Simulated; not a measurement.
# TiSe2 monolayer (2H): modes against biaxial strain in the plane of the sheet, part 2 of 2

Aim: how do the optical modes of TiSe2 monolayer (2H) shift and split under this strain?

DFT PBE, scalar-relativistic, plane waves, PAW; PAW set soft_1.

So far. Step 4 (Tight relaxation): The largest force component left is 0.34 meV/Å, within the tolerances set.

### 5. Modes at rest

The force constants come from the linear response of the density to a displacement.

The modes at rest are the reference of the series.

Contents of input.yaml:

```yaml
crystal:
  lattice:
    - [3.4935676251, 0.0, 0.0]
    - [-1.7467838126, 3.0255183131, 0.0]
    - [0.0, 0.0, 30.46]
  atoms:
    - { symbol: Ti, position: [0.3333333333, 0.6666666667, 0.3282994091] }
    - { symbol: Se, position: [0.6666666667, 0.3333333333, 0.3814392028] }
    - { symbol: Se, position: [0.6666666667, 0.3333333333, 0.2751596153] }
  periodic: [true, true, false]
kpoints:
  mp_grid: { grid: [9, 9, 1] }
hamiltonian:
  xc: pbe
  pseudopotentials: { kind: paw, paw: { folder: soft_1 } }
scf:
  occupations: { method: fixed }
output:
  eigenvalues: true
phonons:
  method: dfpt
```

On the command line:

```
$ dft run input.yaml --threads 4 --pin off --max-ram 16384MiB --backend cpu --events-out ev --progress --plain --runs-dir out
```

Numbers of over 12 decimals in the logs are rounded to 6 here.

Output:

```text
Warning: crystal.symmetry: narrowed to the stabiliser of the run's FFT grids — unitary ops 12 → 6. A phonons.method: dfpt run fills in the rows of the dynamical matrix that it does not solve by its symmetry operations, which is exact only for operations that map its FFT grids onto themselves: filled in by any other, the frequencies could depend on the order in which like atoms are typed, or, by more than the grids' own error, on where the crystal sits among the grids' points. Excluded: 6 operations. The run can therefore solve more perturbations, solve them on more k-points, or both, and cost more. [rest of the remark cut]
[...]
Crystal: 3 atoms, lattice volume = 321.958 Å³
Basis set: ecut = 420 eV, 6251 PW (Γ), exchange–correlation on 48×48×432 points (8 copies of the dense FFT grid, shifted against one another)
Bands: 27, of which v1, the nominal top of the filled ones, is band 22 counted from 1 (21 counted from 0)
Symmetry: 12 space group operations
k-points: 25 of 81 (irreducible under 2 space group operations, time reversal used)
[...]
SCF iter   1: F=—  HF=-13441.308217 eV  |F-HF|=—  |Δ(HF+E_count)|=         —  Δρ=2.27e-2  dr2=2.01e0  ethr=3.10e-3  ⟨swp⟩=6.1  Hψ=2824  notcnv=0  defer=52
[...]
SCF iter  12: F=-13440.854217 eV  HF=-13440.854217 eV  |F-HF|=2.36e-11  |Δ(HF+E_count)|=   1.10e-9  Δρ=6.31e-8  dr2=6.54e-11  ethr=1.00e-12  ⟨swp⟩=21.6  Hψ=5905  notcnv=0
SCF 1 converged in 12 iterations: F = -13440.854217 eV  dr2 = 6.54e-11
[...]
DFPT response loops at Γ: preconditioner auto → none (the input reference at scf.mixing.eps_inf says where Resta's filter doesn't serve); β = 0.50; Broyden in place of MSR1
SCF converged after 12 iterations
Free energy (F): -13440.854217 eV
[...]
Internal energy: -13440.854217 eV  (E = F + TS)
E sigma→0 (E₀):  -13440.854217 eV
Fermi energy:    -6.172241 eV
[...]
--- Band table (eV; the first three rows and the last of 25) ---
  k-point 0: bands = [... 18 lower, -7.0344, -6.7384, -6.1722, -6.1722, -4.6847, -3.0483, -3.0483, -2.8624, ... 1 higher]
  k-point 1: bands = [... 18 lower, -6.9972, -6.9648, -6.3834, -6.2252, -4.7950, -3.3300, -3.2210, -3.0461, ... 1 higher]
  k-point 2: bands = [... 18 lower, -7.7523, -6.8253, -6.7913, -6.4359, -5.1663, -3.4981, -3.4225, -3.3419, ... 1 higher]
  k-point 24: bands = [... 18 lower, -8.8421, -7.8179, -7.6396, -6.4674, -5.3232, -3.6824, -3.6004, -3.1229, ... 1 higher]
--- Phonons (Γ-DFPT): 6 representative perturbations + reference, on 25 of 81 k-points (Σ response iterations 29) ---
  ASR residual: 5.606e-5 → 0.000e0 eV/Å²; symmetrization residual: 1.546e-5 eV/Å²
  The last average, over the group as it would stand without the narrowing to the FFT grids, took up to 9.246e-7 eV/Å² of the zone centre's force constants
  ASR residual per site (eV/Å²): 4.20e-5 5.61e-5 5.02e-5
  Γ frequencies (cm⁻¹): 0.00 0.00 0.00 63.26 63.26 211.88 224.67 224.67 295.63
  non-analytic LO–TO correction: not included (Born effective charges unavailable; polar crystals: no LO–TO splitting at Γ)
```

It took 53 s on 4 threads of Arm Neoverse V1, shared host; peak memory 1.2 GiB; 3.3 min of CPU time.

Numbers from this step:

- sum-rule residual before enforcement: 5.61e-5 eV/Å²
- point group: -6m2
- highest optical mode at the zone centre (no LO-TO term): 295.6 cm⁻¹
- lowest optical zone-centre mode: 63.26 cm⁻¹

Without the LO-TO term. Patterns of degenerate modes are one choice out of their space. The modes at Γ (shares of kinetic energy by element, %):

```
mode  frequency (cm⁻¹)  symmetry  Ti %  Se %
   1               0.0  acoustic    23    77
   2               0.0  acoustic    23    77
   3               0.0  acoustic    23    77
   4              63.3       E''     0   100
   5              63.3       E''     0   100
   6             211.9       A1'     0   100
   7             224.7        E'    77    23
   8             224.7        E'    77    23
   9             295.6      A2''    77    23
```

Displacements in mode 4 (63.3 cm⁻¹), the largest set to 1:
```
Ti1  0.00  0.00  0.00
Se2  0.00  1.00  0.00
Se3  0.00 -1.00  0.00
```

Displacements in mode 9 (295.6 cm⁻¹), the largest set to 1:
```
Ti1  0.00  0.00  1.00
Se2  0.00  0.00 -0.30
Se3  0.00  0.00 -0.30
```

Before it was imposed, the acoustic sum rule was missed by 5.6e-5 eV/Å². Small misses are needed for a sound result but don't prove that mesh and cutoff are converged. The lowest optical mode is real, 63.3 cm⁻¹.

### 6. A member of the series: biaxial strain of +5 % in the plane of the sheet

The cell takes a biaxial strain of +5 % in the plane of the sheet. The cell is held, and the atoms relax in it.

Contents of input.yaml:

```yaml
crystal:
  lattice:
    - [3.6682460064, 0.0, 0.0]
    - [-1.8341230032, 3.1767942288, 0.0]
    - [0.0, 0.0, 30.46]
  atoms:
    - { symbol: Ti, position: [0.3333333333, 0.6666666667, 0.3282994091] }
    - { symbol: Se, position: [0.6666666667, 0.3333333333, 0.3803762915] }
    - { symbol: Se, position: [0.6666666667, 0.3333333333, 0.2762225267] }
  periodic: [true, true, false]
kpoints:
  mp_grid: { grid: [9, 9, 1] }
hamiltonian:
  xc: pbe
  pseudopotentials: { kind: paw, paw: { folder: soft_1 } }
scf:
  occupations: { method: gaussian, width: 0.02 }
output:
  forces: true
  stress: true
  eigenvalues: true
relax:
  adjacent_minimum: "off"
  f_tol: 0.001
  max_steps: 60
```

Output:

```text
[...]
--- Relaxed structure (4 steps of the walk, 3 accepted, 0 SCFs on fresh bases) ---
  F+E_penalty+E_count = -13440.70475835 eV   max|allowed force component| = 9.441e-4 eV/Å
  cell:  # Å, volume = 354.9584 Å³
    - [3.668246, 0.0, 0.0]
    - [-1.834123, 3.176794, 0.0]
    - [0.0, 0.0, 30.46]
  atoms:
    - { symbol: Ti, position: [0.333333, 0.666667, 0.328299] }
    - { symbol: Se, position: [0.666667, 0.333333, 0.380131] }
    - { symbol: Se, position: [0.666667, 0.333333, 0.276468] }
[key lines of the parts left out:]
SCF converged after 5 iterations
Free energy (F): -13440.704758 eV
Fermi energy:    -5.878226 eV
P = ½ c Tr σ = -4.0974 N/m
```

The job ended after 14 s (4 threads; peak memory 0.66 GiB).

Step by step:

```
step  energy less that of the first step (eV)  largest force component (eV/Å)
   1                                   0.0000                          0.0903
   2                                   0.0022                          0.1901
   3                                  -0.0007                          0.0010
   4                                  -0.0007                          0.0009
```

Relaxation step 2 was tried and not accepted.

Forces are held to the 12 operations that the run works with; a distortion that breaks them can't arise in this run.

Final coordinates:

```cif
data_structure
_symmetry_space_group_name_H-M 'P 1'
_symmetry_Int_Tables_number 1
_cell_length_a 3.6682
_cell_length_b 3.6682
_cell_length_c 30.4600
_cell_angle_alpha 90.000
_cell_angle_beta 90.000
_cell_angle_gamma 120.000
_cell_volume 354.96
loop_
_atom_site_label
_atom_site_type_symbol
_atom_site_fract_x
_atom_site_fract_y
_atom_site_fract_z
_atom_site_occupancy
Ti1 Ti 0.33333 0.66667 0.32830 1
Se2 Se 0.66667 0.33333 0.38013 1
Se3 Se 0.66667 0.33333 0.27647 1
```

This step gave:

```yaml
gap_on_the_k_mesh: 0.5521 eV
area_per_atom: 3.884 Å²
```

The largest force component left is 0.94 meV/Å.

### 7. Modes of this member: biaxial strain of +5 % in the plane of the sheet

The zone-centre modes follow for biaxial strain of +5 % in the plane of the sheet.

input.yaml, the sections that differ from step 6:

```yaml
crystal:
  lattice:
    - [3.6682460064, 0.0, 0.0]
    - [-1.8341230032, 3.1767942288, 0.0]
    - [0.0, 0.0, 30.46]
  atoms:
    - { symbol: Ti, position: [0.3333333333, 0.6666666667, 0.3282994091] }
    - { symbol: Se, position: [0.6666666667, 0.3333333333, 0.38013066] }
    - { symbol: Se, position: [0.6666666667, 0.3333333333, 0.2764681582] }
  periodic: [true, true, false]
scf:
  occupations: { method: fixed }
output:
  eigenvalues: true
phonons:
  method: dfpt
# kpoints, hamiltonian: as in step 6
# relax: removed
```

Output:

```text
[...]
Crystal: 3 atoms, lattice volume = 354.958 Å³
Basis set: ecut = 420 eV, 6941 PW (Γ), exchange–correlation on 50×50×432 points (8 copies of the dense FFT grid, shifted against one another)
Bands: 27, of which v1, the nominal top of the filled ones, is band 22 counted from 1 (21 counted from 0)
Symmetry: 12 space group operations
k-points: 25 of 81 (irreducible under 2 space group operations, time reversal used)
[...]
SCF iter   1: F=—  HF=-13441.208286 eV  |F-HF|=—  |Δ(HF+E_count)|=         —  Δρ=2.51e-2  dr2=2.99e0  ethr=3.10e-3  ⟨swp⟩=6.0  Hψ=2757  notcnv=0  defer=66
[...]
SCF iter  14: F=-13440.704758 eV  HF=-13440.704758 eV  |F-HF|=1.53e-10  |Δ(HF+E_count)|=  6.97e-10  Δρ=8.56e-8  dr2=8.94e-11  ethr=1.00e-12  ⟨swp⟩=18.9  Hψ=5919  notcnv=0
SCF 1 converged in 14 iterations: F = -13440.704758 eV  dr2 = 8.94e-11
[...]
SCF converged after 14 iterations
Free energy (F): -13440.704758 eV
[...]
Internal energy: -13440.704758 eV  (E = F + TS)
E sigma→0 (E₀):  -13440.704758 eV
Fermi energy:    -6.154265 eV
[...]
--- Band table (eV; the first three rows and the last of 25) ---
  k-point 0: bands = [... 18 lower, -7.4540, -6.5643, -6.5643, -6.4051, -4.7368, -3.5468, -3.5468, -3.3378, ... 1 higher]
  k-point 1: bands = [... 18 lower, -7.3973, -7.0086, -6.7385, -6.2126, -4.8836, -3.7724, -3.5772, -3.5013, ... 1 higher]
  k-point 2: bands = [... 18 lower, -7.7559, -7.2522, -7.1088, -6.2604, -5.2656, -3.8526, -3.7898, -3.7638, ... 1 higher]
  k-point 24: bands = [... 18 lower, -8.7414, -7.8268, -7.8063, -6.3574, -5.5419, -4.2306, -3.9343, -3.5134, ... 1 higher]
[...]
ASR residual: 1.301e-4 → 0.000e0 eV/Å²; symmetrization residual: 1.412e-5 eV/Å²
[...]
ASR residual per site (eV/Å²): 1.30e-4 1.00e-4 1.04e-4
  Γ frequencies (cm⁻¹): -8.24 -8.24 0.00 0.00 0.00 205.91 217.86 217.86 249.75
[...]
```

Elapsed: 69 s, on 4 threads; peak memory 1.3 GiB; 4.3 min of CPU time.

Numbers from this step:

* sum-rule residual before enforcement: 1.30e-4 eV/Å²
* highest optical mode at the zone centre (no LO-TO term): 249.8 cm⁻¹
* lowest optical zone-centre mode: -8.24 cm⁻¹

Without the LO-TO term. Patterns of degenerate modes are one choice out of their space. Modes at Γ, with each element's share of the kinetic energy (negative means imaginary):

```
mode  frequency (cm⁻¹)  symmetry  Ti %  Se %
   1              -8.2       E''     0   100
   2              -8.2       E''     0   100
   3               0.0  acoustic    23    77
   4               0.0  acoustic    23    77
   5               0.0  acoustic    23    77
   6             205.9       A1'     0   100
   7             217.9        E'    77    23
   8             217.9        E'    77    23
   9             249.8      A2''    77    23
```

Displacements in mode 6 (205.9 cm⁻¹), the largest set to 1:
```
Ti1  0.00  0.00  0.00
Se2  0.00  0.00  1.00
Se3  0.00  0.00 -1.00
```

Displacements in mode 7 (217.9 cm⁻¹), the largest set to 1:
```
Ti1  0.00  1.00  0.00
Se2  0.00 -0.30  0.00
Se3  0.00 -0.30  0.00
```

The lowest optical mode is slightly imaginary, 8.2i cm⁻¹, too near zero to call, and the highest lies at 249.8 cm⁻¹.

Between step 5 and this run (strain 5 %) the value for the highest optical mode at the zone centre (no LO-TO term) moves from 296 cm⁻¹ to 250 cm⁻¹ (-16 %).

### 8. Relaxation of a member: biaxial strain of -3 % in the plane of the sheet

The cell takes a biaxial strain of -3 % in the plane of the sheet. The cell is held, and the atoms relax in it.

Contents of input.yaml:

```yaml
crystal:
  lattice:
    - [3.3887605963, 0.0, 0.0]
    - [-1.6943802982, 2.9347527637, 0.0]
    - [0.0, 0.0, 30.46]
  atoms:
    - { symbol: Ti, position: [0.3333333333, 0.6666666667, 0.3282994091] }
    - { symbol: Se, position: [0.6666666667, 0.3333333333, 0.3820129252] }
    - { symbol: Se, position: [0.6666666667, 0.3333333333, 0.274585893] }
  periodic: [true, true, false]
kpoints:
  mp_grid: { grid: [9, 9, 1] }
hamiltonian:
  xc: pbe
  pseudopotentials: { kind: paw, paw: { folder: soft_1 } }
scf:
  occupations: { method: gaussian, width: 0.02 }
output:
  forces: true
  stress: true
  eigenvalues: true
relax:
  adjacent_minimum: "off"
  f_tol: 0.001
  max_steps: 60
```

Output:

```text
[...]
Crystal: 3 atoms, lattice volume = 302.930 Å³
Basis set: ecut = 420 eV, 5957 PW (Γ), exchange–correlation on 48×48×432 points (8 copies of the dense FFT grid, shifted against one another)
Bands: 27, of which v1, the nominal top of the filled ones, is band 22 counted from 1 (21 counted from 0)
Symmetry: 12 space group operations
[...]
--- Relaxed structure (5 steps of the walk, 4 accepted, 0 SCFs on fresh bases) ---
  F+E_penalty+E_count = -13440.79076996 eV   max|allowed force component| = 4.810e-6 eV/Å
  cell:  # Å, volume = 302.9300 Å³
    - [3.388761, 2.8867473815799885e-11, 0.0]
    - [-1.694380, 2.934753, 0.0]
    - [0.0, 0.0, 30.46]
  atoms:
    - { symbol: Ti, position: [0.333333, 0.666667, 0.3282994091] }
    - { symbol: Se, position: [0.666667, 0.333333, 0.382311] }
    - { symbol: Se, position: [0.666667, 0.333333, 0.274288] }
[key lines of the parts left out:]
SCF converged after 4 iterations
Free energy (F): -13440.790770 eV
Fermi energy:    -5.680654 eV
P = ½ c Tr σ = 3.4127 N/m
```

Elapsed: 12 s, on 4 threads; peak memory 0.6 GiB; 45 s of CPU time.

Relaxation path:

```
step  energy less that of the first step (eV)  largest force component (eV/Å)
   1                                   0.0000                          0.1239
   2                                   0.0000                          0.1235
   3                                  -0.0011                          0.0012
   4                                  -0.0011                          0.0013
   5                                  -0.0011                          0.0000
```

Relaxation step 2 was tried and not accepted.

Forces are held to the 12 operations that the run works with; a distortion that breaks them can't arise in this run.

The relaxed structure:

```xyz
3
Lattice="3.3888 0.0000 0.0000 -1.6944 2.9348 0.0000 0.0000 0.0000 30.4600" Properties=species:S:1:pos:R:3
Ti    0.0000    1.9565   10.0000
Se    1.6944    0.9783   11.6452
Se    1.6944    0.9783    8.3548
```

Numbers from this step:

| Quantity | Value |
| --- | --- |
| gap on the k-mesh | 0.3289 eV |
| area per atom | 3.315 Å² |

The largest force component left is 0.0048 meV/Å.

### 9. Modes of this member: biaxial strain of -3 % in the plane of the sheet

The zone-centre modes follow for biaxial strain of -3 % in the plane of the sheet.

input.yaml, the sections that differ from step 8:

```yaml
crystal:
  lattice:
    - [3.3887605963, 0.0, 0.0]
    - [-1.6943802982, 2.9347527637, 0.0]
    - [0.0, 0.0, 30.46]
  atoms:
    - { symbol: Ti, position: [0.3333333333, 0.6666666667, 0.3282994091] }
    - { symbol: Se, position: [0.6666666667, 0.3333333333, 0.3823110664] }
    - { symbol: Se, position: [0.6666666667, 0.3333333333, 0.2742877518] }
  periodic: [true, true, false]
scf:
  occupations: { method: fixed }
output:
  eigenvalues: true
phonons:
  method: dfpt
# kpoints, hamiltonian: as in step 8
# relax: removed
```

Output:

```text
[...]
Crystal: 3 atoms, lattice volume = 302.930 Å³
Basis set: ecut = 420 eV, 5957 PW (Γ), exchange–correlation on 48×48×432 points (8 copies of the dense FFT grid, shifted against one another)
Bands: 27, of which v1, the nominal top of the filled ones, is band 22 counted from 1 (21 counted from 0)
Symmetry: 12 space group operations
[...]
k-point 2: bands = [... 18 lower, -7.7380, -6.5736, -6.5044, -6.4346, -5.0908, -3.3215, -3.1102, -3.0345, ... 1 higher]
  k-point 24: bands = [... 18 lower, -8.7753, -7.8042, -7.5099, -6.5017, -5.1386, -3.4110, -3.2556, -2.8600, ... 1 higher]
[...]
ASR residual: 1.708e-4 → 0.000e0 eV/Å²; symmetrization residual: 1.894e-5 eV/Å²
[...]
ASR residual per site (eV/Å²): 1.71e-4 1.08e-4 1.08e-4
  Γ frequencies (cm⁻¹): 0.00 0.00 0.00 75.56 75.56 210.20 210.20 215.56 318.75
[...]
[key lines of the parts left out:]
SCF converged after 12 iterations
Free energy (F): -13440.790770 eV
Fermi energy:    -5.844446 eV
```

The job ended after 47 s (4 threads; peak memory 1.2 GiB).

This step gave:

- sum-rule residual before enforcement: 1.71e-4 eV/Å²
- highest optical mode at the zone centre (no LO-TO term): 318.8 cm⁻¹
- lowest optical zone-centre mode: 75.56 cm⁻¹

Without the LO-TO term. Patterns of degenerate modes are one choice out of their space. The modes at Γ (shares of kinetic energy by element, %):

```
mode  frequency (cm⁻¹)  symmetry  Ti %  Se %
   1               0.0  acoustic    23    77
   2               0.0  acoustic    23    77
   3               0.0  acoustic    23    77
   4              75.6       E''     0   100
   5              75.6       E''     0   100
   6             210.2        E'    77    23
   7             210.2        E'    77    23
   8             215.6       A1'     0   100
   9             318.8      A2''    77    23
```

The lowest optical mode is real, 75.6 cm⁻¹, and the highest lies at 318.8 cm⁻¹.

For the highest optical mode at the zone centre (no LO-TO term), step 5 gave 296 cm⁻¹; this run, with strain -3 %, gives 319 cm⁻¹ (+8 %).

### 10. The series together

The members are set side by side, also those not shown above.

Energies are extrapolated to zero smearing, and E0 is that at rest; the cell is clamped and the atoms are relaxed. State of the crystal along the series:

```
strain (%)  E - E0 (meV/atom)  gap on mesh (eV)
        -3              21.15            0.3289
        -2              9.194            0.4296
        -1              2.248            0.5237
         0                  0            0.6113
         1              2.166            0.6359
         2              8.475            0.6239
         3              18.68            0.6051
         4              32.53            0.5806
         5              49.82            0.5521
```

Optical modes are counted from below at rest and tracked from member to member by their patterns, and modes that stay within 0.3 cm⁻¹ of each other stand once; labels, where given, are those at rest; the cell is clamped and the atoms are relaxed. Optical modes along the series:

```
strain (%)  optical mode 1 E'' (cm⁻¹)  optical mode 2 A1' (cm⁻¹)  optical mode 3 E' (cm⁻¹)  optical mode 4 A2'' (cm⁻¹)
        -3                      75.56                      215.6                     210.2                       318.8
        -2                      72.26                      214.3                     218.1                       311.5
        -1                      68.18                      213.1                     222.5                       303.8
         0                      63.26                      211.9                     224.7                       295.6
         1                      57.36                      210.7                     225.3                       287.1
         2                      50.22                      209.5                     224.7                       278.3
         3                      41.27                      208.3                     223.1                       269.1
         4                      28.94                      207.1                     220.8                       259.6
         5                      -8.24                      205.9                     217.9                       249.8
```

Value and slope at zero strain of a cubic (a lower polynomial where under five rows exist) through the rows within 2 % of rest. Slopes at rest:

```
               mode  frequency (cm⁻¹)  shift per percent of strain (cm⁻¹)
 optical mode 2 A1'             211.9                               -1.23
  optical mode 3 E'             224.7                                1.31
optical mode 4 A2''             295.6                               -8.31
```

### 11. Results

| Property | Result |
| --- | --- |
| members | 9 |
| highest optical mode at the zone centre (no LO-TO term), at rest | 295.6 cm⁻¹ |
| optical mode 2 A1', shift per percent | -1.23 cm⁻¹ |
| optical mode 3 E', shift per percent | 1.31 cm⁻¹ |
| optical mode 4 A2'', shift per percent | -8.31 cm⁻¹ |

What this shows: Within 2 % of rest optical mode 3 E' bends away from a straight line, so a single slope holds only near rest. The fastest shift in the table of slopes is -8.3 cm⁻¹ for each percent (optical mode 4 A2''). These are harmonic frequencies at zero temperature: anharmonic shifts, linewidths and thermal expansion are left out. The starting cell was built on a prototype and not taken from a measurement. Only the zone centre was solved, so an instability at another wavevector cannot show here. In a sheet the LO-TO splitting vanishes at the zone centre, so no such term is missing here.

[Logs are printed without paths, hosts, clocks, repeated set-up lines and the standing remarks that a program may print on its own settings, such as how far it seeks lower states.]

[Hosts, paths, dates, database ids (printed as entryN), source tags and the programs' standing remarks are cut or masked in the printed files.]
